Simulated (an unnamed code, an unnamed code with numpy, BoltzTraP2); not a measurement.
# KBeBr3 (invented, started as perovskite): band edges, effective masses and transport, part 3 of 4

Wanted: the gap, valleys, effective masses and constant-relaxation-time transport of KBeBr3 (invented, started as perovskite).

unnamed code; DFT LDA, scalar-relativistic, plane waves, PAW.

So far, gap on the ground-state mesh (eV): step 2 (a first look on a coarse mesh) 1.09; step 3 (relaxing cell and atoms, k-mesh 6×6×6, smearing width 0.02 eV) 1.07; step 6 (k-mesh 6×6×6, smearing width 0.01 eV, other band count) 1.07.

## 7. Transport from the interpolated bands

The bands are interpolated by star functions and summed on a fine mesh. With rigid bands and one relaxation time τ, the Seebeck coefficient is free of τ and the conductivities scale with it.

This step: DFT LDA, scalar-relativistic, plane waves, PAW (unnamed code with numpy post-processing).

This step gave:

- hole density-of-states mass at 300 K: 3.81 m_e, all valleys
- electron density-of-states mass at 300 K: 0.299 m_e, all valleys; rough where light
- gap used: 1.070 eV

Rigid bands, constant relaxation time; rows that the mesh does not resolve are left out; x, y and z agree. Transport, by row, the first 40 of 47 rows:

```
T (K)  doping (cm^-3, + holes)  mu - E_VBM (eV)  S x (uV/K)  sigma/tau x (1/(Ω m s))  kappa_e/tau x (W/(m K s))  S² sigma/tau x (W/(m K² s))  R_H, B along z (cm³/C)  Lorenz number (1e-8 V²/K²)  conductivity mass (m_e)  minority/majority carriers  mean S with tau ~ 1/DOS (uV/K)
  300                 -1.00e21            1.914       -13.6                  5.55e19                    4.11e14                      1.02e10                -0.00587                        2.47                    0.507                    1.30e-33                            -6.9
  300                 -3.00e20            1.505       -26.7                  1.88e19                    1.37e14                      1.34e10                 -0.0206                        2.43                     0.45                    3.30e-26                           -12.8
  300                 -1.00e20            1.301       -46.3                  7.32e18                    5.17e13                      1.57e10                 -0.0624                        2.35                    0.385                    2.60e-22                           -21.2
  300                 -3.00e19            1.176       -90.6                  2.46e18                    1.61e13                      2.02e10                  -0.209                        2.18                    0.343                    1.10e-19                           -59.8
  300                 -1.00e19            1.113      -156.5                  8.69e17                    5.20e12                      2.13e10                  -0.625                           2                    0.324                    3.80e-18                          -111.9
  300                 -3.00e18            1.068      -247.5                  2.67e17                    1.51e12                      1.64e10                   -2.08                        1.89                    0.317                    7.10e-17                          -196.6
  300                 -1.00e18            1.035      -338.2                  8.97e16                    4.99e11                      1.03e10                   -6.25                        1.85                    0.314                    7.50e-16                          -285.4
  300                 -1.00e17            0.974      -534.8                  9.00e15                    4.95e10                       2.57e9                   -62.5                        1.83                    0.313                    8.10e-14                          -481.1
  300                  1.00e17           0.1947       863.7                  2.69e15                    1.37e10                       2.00e9                    54.6                        1.69                     1.05                    8.20e-14                             814
  300                  1.00e18           0.1351       665.3                  2.69e16                    1.37e11                      1.19e10                    5.46                        1.69                     1.05                    8.20e-16                           615.7
  300                  3.00e18           0.1066       570.7                  8.06e16                    4.10e11                      2.63e10                    1.82                        1.69                     1.05                    9.00e-17                           521.2
  300                  1.00e19           0.0752       467.1                  2.69e17                    1.37e12                      5.87e10                   0.545                         1.7                     1.05                    8.00e-18                           418.1
  300                  3.00e19           0.0458       373.1                  8.07e17                    4.11e12                      1.12e11                   0.181                         1.7                     1.05                    8.60e-19                           325.3
  300                  1.00e20           0.0114       271.6                  2.69e18                    1.38e13                      1.98e11                  0.0539                        1.71                     1.05                    6.80e-20                             228
  300                  3.00e20           -0.026       182.6                  8.00e18                    4.22e13                      2.67e11                  0.0177                        1.76                     1.06                    5.30e-21                           149.5
  300                  1.00e21          -0.0869          95                  2.52e19                    1.49e14                      2.28e11                 0.00515                        1.96                     1.12                    1.50e-22                            80.2
  600                 -1.00e21            1.911         -28                  5.56e19                    7.97e14                      4.34e10                -0.00584                        2.39                    0.507                    4.70e-17                           -14.1
  600                 -3.00e20            1.498       -52.2                  1.87e19                    2.67e14                      5.11e10                 -0.0205                        2.38                    0.452                    4.60e-13                             -24
  600                 -1.00e20            1.289       -89.8                  7.15e18                    9.48e13                      5.77e10                 -0.0626                        2.21                    0.394                    7.90e-11                           -48.4
  600                 -3.00e19            1.153      -158.8                  2.35e18                    2.84e13                      5.93e10                   -0.21                        2.02                     0.36                     3.60e-9                          -110.6
  600                 -1.00e19            1.072      -240.2                  8.13e17                    9.33e12                      4.69e10                  -0.629                        1.91                    0.347                     5.20e-8                          -187.4
  600                 -3.00e18                1      -338.8                  2.48e17                    2.77e12                      2.84e10                    -2.1                        1.87                    0.342                     7.00e-7                          -283.7
  600                 -1.00e18           0.9408      -431.9                  8.28e16                    9.22e11                      1.55e10                   -6.29                        1.85                     0.34                     6.60e-6                          -376.1
  600                 -1.00e17           0.8206      -629.1                  8.31e15                    9.70e10                       3.29e9                   -62.8                        1.95                    0.339                     6.80e-4                          -573.4
  600                  1.00e17           0.4432       934.1                  2.53e15                    4.00e10                       2.21e9                    50.8                        2.64                     1.11                     6.80e-4                           734.6
  600                  1.00e18           0.3241       740.6                  2.52e16                    2.38e11                      1.38e10                    5.16                        1.57                     1.12                     6.80e-6                           708.2
  600                  3.00e18           0.2672         646                  7.57e16                    7.10e11                      3.16e10                    1.72                        1.56                     1.12                     7.50e-7                           615.3
  600                  1.00e19           0.2047       542.3                  2.52e17                    2.37e12                      7.41e10                   0.515                        1.56                     1.12                     6.70e-8                           511.9
  600                  3.00e19           0.1473       447.8                  7.56e17                    7.11e12                      1.52e11                   0.172                        1.57                     1.12                     7.40e-9                           417.8
  600                  1.00e20           0.0826       344.7                  2.51e18                    2.38e13                      2.98e11                  0.0513                        1.58                     1.12                    6.30e-10                             316
  600                  3.00e20           0.0189       251.7                  7.46e18                    7.26e13                      4.73e11                   0.017                        1.62                     1.13                    6.20e-11                           226.1
  600                  1.00e21          -0.0678       154.2                  2.40e19                    2.54e14                      5.72e11                 0.00493                        1.76                     1.17                    3.50e-12                           135.3
  900                 -3.00e20            1.487       -77.4                  1.86e19                    3.86e14                      1.11e11                 -0.0205                        2.31                    0.455                     1.50e-8                           -38.4
  900                 -1.00e20            1.268      -128.3                  6.94e18                    1.33e14                      1.14e11                 -0.0626                        2.13                    0.406                     7.40e-7                             -77
  900                 -3.00e19            1.115      -208.9                  2.24e18                    3.98e13                      9.75e10                   -0.21                        1.98                    0.378                     1.80e-5                          -152.4
  900                 -1.00e19            1.011      -295.4                  7.65e17                    1.33e13                      6.67e10                  -0.631                        1.93                    0.369                     2.00e-4                          -236.8
  900                 -3.00e18           0.9107      -394.8                  2.32e17                    4.36e12                      3.62e10                    -2.1                        2.09                    0.365                      0.0025                          -336.4
  900                 -1.00e18           0.8251      -477.4                  7.97e16                    2.58e12                      1.82e10                   -6.08                        3.59                    0.361                       0.022                          -427.9
  900                 -1.00e17           0.7016      -401.5                  1.90e16                    5.53e12                       3.06e9                   -21.4                        32.4                        -                        0.52                            -557
  900                  1.00e17           0.6516       -88.6                  1.36e16                    7.50e12                       1.07e8                   -19.5                        61.2                        -                        0.53                          -594.4
```

Mean of the diagonal. Seebeck coefficient against p-type doping:

```
p-type doping (cm^-3)  300 K (μV/K)  600 K (μV/K)  900 K (μV/K)
               1.0e17           864           934         -88.6
               1.0e18           665           741           674
               3.0e18           571           646           675
               1.0e19           467           542           584
               3.0e19           373           448           490
               1.0e20           272           345           387
               3.0e20           183           252           294
               1.0e21            95           154           193
```

The density of states has structure finer than the step of the table below, so its rows give means over 0.1 eV, whole bins alone (the curve runs from -1.5 to 2.56 eV). Peaks (eV: height): -1.14: 8.17, -0.76: 7.23, -0.44: 3.92.

The density of states by energy, zero at the valence-band maximum; means over each step:

```
energy (eV)  density of states (states/eV/cell)
       -1.4                                3.43
       -1.3                                4.00
       -1.2                                5.58
       -1.1                                7.06
       -1.0                                6.20
       -0.9                                5.85
       -0.8                                6.33
       -0.7                                5.43
       -0.6                                3.81
       -0.5                                3.12
       -0.4                                2.74
       -0.3                                2.37
       -0.2                                2.14
       -0.1                                1.85
        0.0                               0.443
        0.1                                   0
        0.2                                   0
        0.3                                   0
        0.4                                   0
        0.5                                   0
        0.6                                   0
        0.7                                   0
        0.8                                   0
        0.9                                   0
        1.0                                   0
        1.1                              0.0194
        1.2                              0.0543
        1.3                              0.0823
        1.4                               0.109
        1.5                               0.144
        1.6                               0.169
        1.7                               0.194
        1.8                               0.216
        1.9                               0.243
        2.0                               0.270
        2.1                               0.290
        2.2                               0.328
        2.3                               0.360
        2.4                               0.404
        2.5                               0.447
```

The hot, lightly doped rows show conduction by both carriers. Its onset is set by the gap, which a semilocal level does not get right.

Settings: bands on 10×10×10 points, 416 star functions (5 a point), sums on 70×70×70; no shift of the gap.

The thermal density-of-states mass of electrons, 0.30 mₑ, agrees with 0.3 mₑ from the curvature and the valley count.

Measured cost of this study's runs, whether or not they are used above (LDA, KBeBr3, 5 atoms), all on 4 threads of Arm Neoverse V2, shared host:

| program | run | charge | k-mesh | cutoff | dense mesh | runs | wall time |
| --- | --- | --- | --- | --- | --- | --- | --- |
| unnamed code | SCF | 0 | 4×4×4 | 420 eV | – | 1 | 0.55 s |
| unnamed code | cell relaxation | 0 | 6×6×6 | 420 eV | – | 3 | 2 to 7.6 s each |
| unnamed code | SCF, dense-mesh levels and bands, from a saved state | 0 | 6×6×6 | 420 eV | 10×10×10 | 1 | 3.4 s |
| unnamed code | SCF and states at listed k-points, from a saved state | 0 | 6×6×6 | 420 eV | – | 1 | 4.4 s |
| BoltzTraP2 | BoltzTraP2 interpolation and integration | 0 | – | – | 10×10×10 | 1 | 3.4 s |
| unnamed code | SCF and states at listed k-points | 0 | 4×4×4 | 420 eV | – | 6 | 0.87 to 1.2 s each |
| unnamed code | SCF (altered settings) | -4 | 4×4×4 | 420 eV | – | 1 | 1.4 s |
| unnamed code | SCF (altered settings) | 0 | 4×4×4 | 420 eV | – | 1 | 5.3 s |
| unnamed code | DFPT phonons | 0 | 6×6×6 | 420 eV | – | 1 | 38 s |

[end of part 3 of 4]

[Launcher and loader lines and one remark on files are left out of these logs.]

[Logs are printed without paths, hosts, clocks, repeated set-up lines and the standing remarks that a program may print on its own settings, such as how far it seeks lower states.]

[Hosts, paths, dates, database ids (printed as entryN), source tags and the programs' standing remarks are cut or masked in the printed files.]
